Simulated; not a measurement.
# Simulated STM of Au(110)-(1x2)-Sn, hollow site

What would an STM show on Au(110)-(1x2)-Sn, hollow site at several biases?

Program: an electronic-structure code. Level of theory: plane-wave DFT, PBE, built-in PAW, in the first sound run; inputs show where later runs differ. Results are calculated unless marked as measured.

Report form: the programs' logs are mostly left out.

## (1) The structure

The cell holds 11 atoms: 10 Au and 1 Sn. Cell: a = 8.160 Å, b = 2.885 Å, c = 24.044 Å, α = 90.0°, β = 90.0°, γ = 90.0°. Vacuum lies along c.

Coordinates:

```cif
data_structure
_symmetry_space_group_name_H-M 'P 1'
_symmetry_Int_Tables_number 1
_cell_length_a 8.1600
_cell_length_b 2.8850
_cell_length_c 24.0438
_cell_angle_alpha 90.000
_cell_angle_beta 90.000
_cell_angle_gamma 90.000
_cell_volume 566.03
loop_
_atom_site_label
_atom_site_type_symbol
_atom_site_fract_x
_atom_site_fract_y
_atom_site_fract_z
_atom_site_occupancy
Au1 Au 0.00000 0.00000 0.35352 1
Au2 Au 0.50000 0.00000 0.35352 1
Au3 Au 0.25000 0.50000 0.41352 1
Au4 Au 0.75000 0.50000 0.41352 1
Au5 Au 0.00000 0.00000 0.47351 1
Au6 Au 0.50000 0.00000 0.47351 1
Au7 Au 0.25000 0.50000 0.53351 1
Au8 Au 0.75000 0.50000 0.53351 1
Au9 Au 0.00000 0.00000 0.59350 1
Au10 Au 0.50000 0.00000 0.59350 1
Sn11 Sn 0.25000 0.50000 0.64648 1
```

## (2) Relaxing the slab

The structure is relaxed first, because levels and dipoles at a surface follow the positions of the outer atoms.

input.yaml reads:

```yaml
crystal:
  lattice:
    - [8.16, 0.0, 0.0]
    - [0.0, 2.8849956672, 0.0]
    - [0.0, 0.0, 24.0438045076]
  atoms:
    - { symbol: Au, position: [0.0, 0.0, 0.3535214237] }
    - { symbol: Au, position: [0.5, 0.0, 0.3535214237] }
    - { symbol: Au, position: [0.25, 0.5, 0.4135159987] }
    - { symbol: Au, position: [0.75, 0.5, 0.4135159987] }
    - { symbol: Au, position: [0.0, 0.0, 0.4735105737] }
    - { symbol: Au, position: [0.5, 0.0, 0.4735105737] }
    - { symbol: Au, position: [0.25, 0.5, 0.5335051488] }
    - { symbol: Au, position: [0.75, 0.5, 0.5335051488] }
    - { symbol: Au, position: [0.0, 0.0, 0.5934997238] }
    - { symbol: Au, position: [0.5, 0.0, 0.5934997238] }
    - { symbol: Sn, position: [0.25, 0.5, 0.6464785763] }
kpoints:
  mp_grid: { grid: [4, 10, 1] }
hamiltonian:
  xc: pbe
scf:
  occupations: { method: fermi_dirac, width: 0.1 }
  convergence: { dr2_threshold: 1.0e-08 }
efield:
  axis: 3
  dipole_correction: true
  ramp_position: 0.97
  ramp_width: 0.06
relax:
  f_tol: 0.015
  max_steps: 90
  constraints: [{ sites: [0, 1, 2, 3] }]
output:
  write_potential: true
  write_density: true
  volumetric_format: npy
```

Command:

```bash
$ dft run input.yaml --threads 4 --pin off --max-ram 12288MiB --backend cpu --events-out ev --progress --plain --runs-dir out
```

Wall time 3.5 min (4 threads of Arm Neoverse V1, shared host); peak memory 2 GiB; 14 min of CPU time.

Relaxation path:

| step | energy less that of the first step (eV) | largest force component (eV/Å) |
| --- | --- | --- |
| 1 | 0.0000 | 1.6796 |
| 2 | -0.2901 | 0.3407 |
| 3 | -0.4313 | 0.1022 |
| 4 | -0.4511 | 0.1222 |
| 5 | -0.4540 | 0.0205 |
| 6 | -0.4542 | 0.0027 |

Forces are held to the 4 operations that the run works with; a distortion that breaks them can't arise in this run.

The atoms that moved most (Å):

| atom | dx | dy | dz | length |
| --- | --- | --- | --- | --- |
| Sn11 | 0.000 | 0.000 | 0.530 | 0.530 |
| Au8 | 0.000 | 0.000 | 0.347 | 0.347 |
| Au9 | 0.014 | 0.000 | 0.301 | 0.301 |
| Au10 | -0.014 | 0.000 | 0.301 | 0.301 |
| Au6 | 0.068 | 0.000 | 0.125 | 0.142 |
| Au5 | -0.068 | 0.000 | 0.125 | 0.142 |
| Au7 | 0.000 | 0.000 | 0.070 | 0.070 |

Numbers from this step:

```yaml
energy_at_zero_smearing: -137515.5460 eV
work_function_upper_face: 4.296 eV
work_function_lower_face: 4.936 eV
dipole_along_the_normal: 0.08329 e·Å
step_between_the_vacuum_levels: -0.6402 eV
```

The relaxation took 6 steps and lowered the energy by 0.45 eV; the largest force on the free atoms ends at 0.0027 eV/Å.

The work function of the upper face is 4.30 eV.

## (3) Band densities for the images

This step: plane-wave DFT, PBE, built-in PAW; Tersoff-Hamann images.

In the Tersoff-Hamann model the current follows the density of the states between the Fermi level and the bias, at the tip's place. That density is a faint tail, so the mesh is dense, empty bands are added and converged tightly, and narrow windows give the spectrum.

input.yaml reads:

```yaml
crystal:
  lattice:
    - [8.16, 0.0, 0.0]
    - [0.0, 2.8849956672, 0.0]
    - [0.0, 0.0, 24.0438045076]
  atoms:
    - { symbol: Au, position: [0.0, 0.0, 0.3535214237] }
    - { symbol: Au, position: [0.5, 0.0, 0.3535214237] }
    - { symbol: Au, position: [0.25, 0.5, 0.4135159987] }
    - { symbol: Au, position: [0.75, 0.5, 0.4135159987] }
    - { symbol: Au, position: [-0.0083401118, 0.0, 0.4786903307] }
    - { symbol: Au, position: [0.5083401118, 0.0, 0.4786903307] }
    - { symbol: Au, position: [0.25, 0.5, 0.5364227404] }
    - { symbol: Au, position: [0.75, 0.5, 0.5479529614] }
    - { symbol: Au, position: [0.0016682432, 0.0, 0.6060249448] }
    - { symbol: Au, position: [0.4983317568, 0.0, 0.6060249448] }
    - { symbol: Sn, position: [0.25, 0.5, 0.668507775] }
kpoints:
  mp_grid: { grid: [8, 20, 1] }
hamiltonian:
  xc: pbe
scf:
  occupations: { method: fermi_dirac, width: 0.05 }
  convergence: { dr2_threshold: 1.0e-09 }
  n_extra_bands: 23
efield:
  axis: 3
  dipole_correction: true
  ramp_position: 0.97
  ramp_width: 0.06
output:
  band_densities:
    - { e_range: [-0.3, 0] }
    - { e_range: [-1.0, 0] }
    - { e_range: [-2.0, 0] }
    - { e_range: [0, 0.3] }
    - { e_range: [0, 1.0] }
    - { e_range: [0, 2.0] }
    - { e_range: [-2.0, -1.8] }
    - { e_range: [-1.8, -1.6] }
    - { e_range: [-1.6, -1.4] }
    - { e_range: [-1.4, -1.2] }
    - { e_range: [-1.2, -1.0] }
    - { e_range: [-1.0, -0.8] }
    - { e_range: [-0.8, -0.6] }
    - { e_range: [-0.6, -0.4] }
    - { e_range: [-0.4, -0.2] }
    - { e_range: [-0.2, 0.0] }
    - { e_range: [0.0, 0.2] }
    - { e_range: [0.2, 0.4] }
    - { e_range: [0.4, 0.6] }
    - { e_range: [0.6, 0.8] }
    - { e_range: [0.8, 1.0] }
    - { e_range: [1.0, 1.2] }
    - { e_range: [1.2, 1.4] }
    - { e_range: [1.4, 1.6] }
    - { e_range: [1.6, 1.8] }
    - { e_range: [1.8, 2.0] }
  band_residual_tolerance: 0.0001
  dos: { projected: true, e_range: [-5, 4] }
  write_potential: true
  write_density: true
  volumetric_format: npy
```

Wall time 3 min (4 threads); peak memory 4.2 GiB.

This step gave:

* energy at zero smearing: -137515.5594 eV
* work function, upper face: 4.299 eV
* work function, lower face: 4.971 eV
* dipole along the normal: 0.08750 e·Å
* decay constant at -0.3 V: 1.173 Å⁻¹
* decay constant at -1 V: 1.205 Å⁻¹
* decay constant at -2 V: 1.232 Å⁻¹
* decay constant at +0.3 V: 1.114 Å⁻¹
* decay constant at +1 V: 1.056 Å⁻¹
* decay constant at +2 V: 0.9896 Å⁻¹
* step between the vacuum levels: -0.6725 eV

Tip height over the top atom over a1 and a2. Constant current at the density 5.719e-07 e/Å^3, sample bias +0.3 V.

Ten even steps from '0' (3.90 Å) to '9' (5.35 Å):
```
678899999999887654321000012345
678899999999887654321000012345
678899999999887654321000012345
678899999999887654321000012345
678899999999887654321000012345
678899999999887654321000012345
678899999999887654321000012345
678899999999887654321000012345
678899999999887654321000012345
678899999999887654321000012345
678899999999887654321000012345
678899999999887654321000012345
678899999999887654321000012345
678899999999887654321000012345
678899999999887654321000012345
678899999999887654321000012345
678899999999887654321000012345
678899999999887654321000012345
678899999999887654321000012345
678899999999887654321000012345
```
Columns: a1 from 0 to 0.967; rows upwards: a2 from 0 to 0.95.

Tip height over the top atom over a1 and a2. Constant current at the density 1.013e-05 e/Å^3, sample bias +2 V.

Ten even steps from '_' (3.87 Å) to '@' (5.37 Å):
```
**##%%%%@@@@@@@@@@@@@@@@%%%%##**++==--::..________..::--==++
**##%%%%@@@@@@@@@@@@@@@@%%%%##**++==--::..________..::--==++
**##%%%%@@@@@@@@@@@@@@@@%%%%##**++==--::..________..::--==++
**##%%%%@@@@@@@@@@@@@@@@%%%%##**++==--::..________..::--==++
**##%%%%@@@@@@@@@@@@@@@@%%%%##****==--::..________..::--==**
**##%%%%@@@@@@@@@@@@@@@@%%%%##****++--::..________..::--++**
**##%%%%@@@@@@@@@@@@@@@@%%%%##****++--::..________..::--++**
**##%%%%@@@@@@@@@@@@@@@@%%%%##****++--::..________..::--++**
**##%%%%@@@@@@@@@@@@@@@@%%%%##****++--::..________..::--++**
**##%%%%@@@@@@@@@@@@@@@@%%%%##****++--::..________..::--++**
**##%%%%@@@@@@@@@@@@@@@@%%%%##****++--::..________..::--++**
**##%%%%@@@@@@@@@@@@@@@@%%%%##****++--::..________..::--++**
**##%%%%@@@@@@@@@@@@@@@@%%%%##****++--::..________..::--++**
**##%%%%@@@@@@@@@@@@@@@@%%%%##****++--::..________..::--++**
**##%%%%@@@@@@@@@@@@@@@@%%%%##****==--::..________..::--==**
**##%%%%@@@@@@@@@@@@@@@@%%%%##**++==--::..________..::--==++
**##%%%%@@@@@@@@@@@@@@@@%%%%##**++==--::..________..::--==++
**##%%%%@@@@@@@@@@@@@@@@%%%%##**++==--::..________..::--==++
**##%%%%@@@@@@@@@@@@@@@@%%%%##**++==--::..________..::--==++
**##%%%%@@@@@@@@@@@@@@@@%%%%##**++==--::..________..::--==++
```
Columns: a1 from 0 to 0.967; rows upwards: a2 from 0 to 0.95.

Tip height over the top atom over a1 and a2. Constant current at the density 4.399e-07 e/Å^3, sample bias -0.3 V.

Ten even steps from '0' (3.99 Å) to '9' (5.33 Å):
```
678899999999887654321000012345
678899999999887654321000012345
678899999999887654321000012345
678899999999887654321000012345
678899999999887665321000012356
678899999999887665321000012356
678899999999887665321000012356
678899999999887665421000012456
678899999999887665421000012456
778899999999887765421000012456
678899999999887665421000012456
678899999999887665421000012456
678899999999887665321000012356
678899999999887665321000012356
678899999999887665321000012356
678899999999887654321000012345
678899999999887654321000012345
678899999999887654321000012345
678899999999887654321000012345
678899999999887654321000012345
```
Columns: a1 from 0 to 0.967; rows upwards: a2 from 0 to 0.95.

Tip height over the top atom over a1 and a2. Constant current at the density 1.736e-06 e/Å^3, sample bias -2 V.

Ten even steps from '_' (3.92 Å) to '@' (5.33 Å):
```
**##%%%%@@@@@@@@@@@@@@@@%%%%##**++==--::..________..::--==++
**##%%%%@@@@@@@@@@@@@@@@%%%%##**++==--::..________..::--==++
**##%%%%@@@@@@@@@@@@@@@@%%%%##****++--::..________..::--++**
**##%%%%@@@@@@@@@@@@@@@@%%%%##****++--::..________..::--++**
**##%%%%@@@@@@@@@@@@@@@@%%%%##****++--::..________..::--++**
**##%%%%@@@@@@@@@@@@@@@@%%%%##****++--::..________..::--++**
**##%%%%@@@@@@@@@@@@@@@@%%%%##****++--::..________..::--++**
**##%%%%@@@@@@@@@@@@@@@@%%%%##****++==::..________..::==++**
####%%%%@@@@@@@@@@@@@@@@%%%%####**++==::..________..::==++**
####%%%%@@@@@@@@@@@@@@@@%%%%####**++==::..________..::==++**
####%%%%@@@@@@@@@@@@@@@@%%%%####**++==::..________..::==++**
**##%%%%@@@@@@@@@@@@@@@@%%%%##****++==::..________..::==++**
**##%%%%@@@@@@@@@@@@@@@@%%%%##****++--::..________..::--++**
**##%%%%@@@@@@@@@@@@@@@@%%%%##****++--::..________..::--++**
**##%%%%@@@@@@@@@@@@@@@@%%%%##****++--::..________..::--++**
**##%%%%@@@@@@@@@@@@@@@@%%%%##****++--::..________..::--++**
**##%%%%@@@@@@@@@@@@@@@@%%%%##****++--::..________..::--++**
**##%%%%@@@@@@@@@@@@@@@@%%%%##**++==--::..________..::--==++
**##%%%%@@@@@@@@@@@@@@@@%%%%##**++==--::..________..::--==++
**##%%%%@@@@@@@@@@@@@@@@%%%%##**++==--::..________..::--==++
```
Columns: a1 from 0 to 0.967; rows upwards: a2 from 0 to 0.95.

Density over a1 and a2. Constant height 5 Å over the top atom, sample bias +2 V.

Values in units of 1e-5 e/Å³, 12 rows by 16 columns, each cell a mean:
```
0.9 1.3 1.8 2.0 2.1 1.9 1.6 1.1 0.8 0.5 0.3 0.2 0.2 0.2 0.4 0.6
0.9 1.4 1.8 2.1 2.1 2.0 1.6 1.2 0.8 0.5 0.3 0.2 0.2 0.2 0.4 0.6
0.9 1.4 1.8 2.1 2.2 2.0 1.6 1.2 0.8 0.5 0.3 0.2 0.2 0.2 0.4 0.6
1.0 1.4 1.8 2.1 2.2 2.0 1.6 1.2 0.8 0.5 0.3 0.2 0.2 0.2 0.4 0.6
1.0 1.4 1.8 2.1 2.2 2.0 1.6 1.2 0.8 0.5 0.3 0.2 0.2 0.2 0.4 0.6
1.0 1.4 1.8 2.1 2.2 2.0 1.6 1.2 0.8 0.5 0.3 0.2 0.2 0.2 0.4 0.6
1.0 1.4 1.8 2.1 2.2 2.0 1.6 1.2 0.8 0.5 0.3 0.2 0.2 0.2 0.4 0.6
1.0 1.4 1.8 2.1 2.2 2.0 1.6 1.2 0.8 0.5 0.3 0.2 0.2 0.2 0.4 0.6
1.0 1.4 1.8 2.1 2.2 2.0 1.6 1.2 0.8 0.5 0.3 0.2 0.2 0.2 0.4 0.6
0.9 1.4 1.8 2.1 2.1 2.0 1.6 1.2 0.8 0.5 0.3 0.2 0.2 0.2 0.4 0.6
0.9 1.4 1.8 2.1 2.1 1.9 1.6 1.2 0.8 0.5 0.3 0.2 0.2 0.2 0.4 0.6
0.9 1.3 1.8 2.0 2.1 1.9 1.6 1.1 0.8 0.5 0.3 0.2 0.2 0.2 0.4 0.6
```
Columns: a1 from 0 to 0.967; rows upwards: a2 from 0 to 0.95.

Table of local density of states 4 A over the top atom by energy, zero at the Fermi level; values in e/(Å³ eV):

| energy (eV) | mean over the cell | over Sn (atom 11) | over Au (atom 9) |
| --- | --- | --- | --- |
| -1.90 | 2.8e-6 | 9.0e-6 | 1.5e-6 |
| -1.70 | 3.8e-6 | 1.0e-5 | 2.5e-6 |
| -1.50 | 8.8e-6 | 2.6e-5 | 4.9e-6 |
| -1.30 | 1.3e-5 | 3.5e-5 | 7.9e-6 |
| -1.10 | 1.5e-5 | 4.0e-5 | 9.4e-6 |
| -0.90 | 9.7e-6 | 2.7e-5 | 6.2e-6 |
| -0.70 | 1.4e-5 | 3.8e-5 | 9.0e-6 |
| -0.50 | 1.0e-5 | 2.9e-5 | 6.8e-6 |
| -0.30 | 1.5e-5 | 3.8e-5 | 1.0e-5 |
| -0.10 | 1.3e-5 | 3.7e-5 | 8.1e-6 |
| 0.10 | 7.7e-6 | 1.9e-5 | 6.0e-6 |
| 0.30 | 2.6e-5 | 7.5e-5 | 1.5e-5 |
| 0.50 | 2.7e-5 | 7.4e-5 | 1.7e-5 |
| 0.70 | 4.5e-5 | 1.3e-4 | 2.8e-5 |
| 0.90 | 3.4e-5 | 9.3e-5 | 2.2e-5 |
| 1.10 | 5.3e-5 | 1.4e-4 | 3.6e-5 |
| 1.30 | 4.2e-5 | 1.1e-4 | 3.1e-5 |
| 1.50 | 4.3e-5 | 1.1e-4 | 3.0e-5 |
| 1.70 | 4.9e-5 | 1.1e-4 | 4.0e-5 |
| 1.90 | 4.5e-5 | 1.0e-4 | 3.8e-5 |

States from -2 to 0 eV. Table of planar mean of the window's density by height over the top atom:

| height over the top atom (Å) | planar mean of the window's density (e/Å³) |
| --- | --- |
| 1.50 | 0.00736 |
| 1.75 | 0.00439 |
| 2.00 | 0.00252 |
| 2.25 | 0.00142 |
| 2.50 | 7.9e-4 |
| 2.75 | 4.3e-4 |
| 3.00 | 2.4e-4 |
| 3.25 | 1.3e-4 |
| 3.50 | 7.1e-5 |
| 3.75 | 3.8e-5 |
| 4.00 | 2.1e-5 |
| 4.25 | 1.1e-5 |
| 4.50 | 6.0e-6 |
| 4.75 | 3.2e-6 |
| 5.00 | 1.7e-6 |
| 5.25 | 9.3e-7 |
| 5.50 | 5.0e-7 |
| 5.75 | 2.7e-7 |
| 6.00 | 1.5e-7 |
| 6.25 | 7.9e-8 |
| 6.50 | 4.3e-8 |

Projected DOS per atom over height of the atomic layer and energy from the Fermi level. Layers: Au2 Au2 Au2 Au2 Au2 Sn from below.

Ten even steps from '_' (0.10 states/eV) to '@' (3.78 states/eV), each cell a mean:
```
__________..
__________..
__________..
____________
__________..
__________..
__________..
__________..
__________..
__________..
__________..
__________..
__________..
::......____
@@**++==::__
@@++++**++..
##++++**##__
%%==++++##__
**==++==##__
**++##++@@..
==**++++**..
==##==##**__
```
Columns: height of the atomic layer (Å) from 8.5 to 16.1; rows upwards: energy from the Fermi level (eV) from -4.97 to 3.92.

Band density in the ca plane at fractional y = 0.500, with atoms of Au and Sn within 0.2 Å of it.

Ten steps, logarithmic in the rise over the least value, from '0' (0.00 × 1e-2 Å⁻³) to '9' (3.38 × 1e-2 Å⁻³), each cell a mean:
```
45565543344444444445554432211000000000000000
45555544444444444555554322110000000000000000
34555556665444455665543321100000000000000000
33455677876544577776543211000000000000000000
23445589976543689976543210000000000000000000
23445589965543689976543210000000000000000000
23445688886543688876543211000000000000000000
34455566765444566666543221000000000000000000
34555555554444445555544321100000000000000000
45565544444444444455554432111000000000000000
45665543334444443445555433221100000000000000
45565543334444444445555444432210000000000000
44555544444444444444555556554311000000000000
34555556654445556544555667765421000000000000
23455677775455777754556556776431000000000000
23455689974456788744565565787532100000000000
23455679974456799744565565787532100000000000
23455688875456787754565556776532100000000000
34455566764455666654556667775431000000000000
34555555544444455544555666654321000000000000
45555544334444444444555555443210000000000000
45565543334444443445555443322100000000000000
```
Columns run along c (16.0 Å, from fractional 0.30 to 0.97 of the cell), rows up along a (8.2 Å). Atoms in or near the plane, at fractional coordinates: Au at (0.41, 0.25), Au at (0.41, 0.75), Au at (0.54, 0.25), Au at (0.55, 0.75), Sn at (0.67, 0.25).

Band density in the ca plane at fractional y = 0.500, with atoms of Au and Sn within 0.2 Å of it.

Values in units of 1e-2 Å⁻³, 12 rows by 16 columns, each cell a mean:
```
0.9 1.2 0.6 0.7 0.9 0.7 0.9 1.3 0.7 0.2 0.1 0.0 0.0 0.0 0.0 0.0
0.6 0.9 1.9 1.7 0.8 1.7 2.2 1.1 0.4 0.1 0.0 0.0 0.0 0.0 0.0 0.0
0.3 0.7 5.8 3.7 0.7 4.2 5.8 1.3 0.3 0.0 0.0 0.0 0.0 0.0 0.0 0.0
0.4 0.8 4.9 3.5 0.7 3.7 4.9 1.2 0.3 0.1 0.0 0.0 0.0 0.0 0.0 0.0
0.7 1.0 1.2 1.2 0.8 1.2 1.6 1.1 0.5 0.1 0.0 0.0 0.0 0.0 0.0 0.0
1.0 1.2 0.6 0.6 0.9 0.7 0.8 1.3 0.8 0.3 0.1 0.0 0.0 0.0 0.0 0.0
0.9 1.2 0.6 0.6 0.8 0.7 0.7 1.3 1.3 1.1 0.4 0.1 0.0 0.0 0.0 0.0
0.5 0.9 2.1 1.7 0.9 2.1 1.6 1.2 2.0 3.0 1.2 0.1 0.0 0.0 0.0 0.0
0.3 0.9 5.8 3.7 1.1 6.5 3.5 1.1 1.4 2.6 2.1 0.2 0.0 0.0 0.0 0.0
0.3 0.9 5.0 3.4 1.1 5.5 3.3 1.1 1.5 2.9 1.9 0.2 0.0 0.0 0.0 0.0
0.6 1.0 1.3 1.1 0.8 1.3 1.1 1.2 2.0 2.5 0.9 0.1 0.0 0.0 0.0 0.0
1.0 1.2 0.6 0.6 0.8 0.6 0.7 1.3 1.1 0.7 0.2 0.0 0.0 0.0 0.0 0.0
```
Columns run along c (16.0 Å, from fractional 0.30 to 0.97 of the cell), rows up along a (8.2 Å). Atoms in or near the plane, at fractional coordinates: Au at (0.41, 0.25), Au at (0.41, 0.75), Au at (0.54, 0.25), Au at (0.55, 0.75), Sn at (0.67, 0.25).

[end of part 1 of 2]

[Logs are printed without paths, hosts, clocks, repeated set-up lines and the standing remarks that a program may print on its own settings, such as how far it seeks lower states.]

[Hosts, paths, dates, database ids (printed as entryN), source tags and the programs' standing remarks are cut or masked in the printed files.]
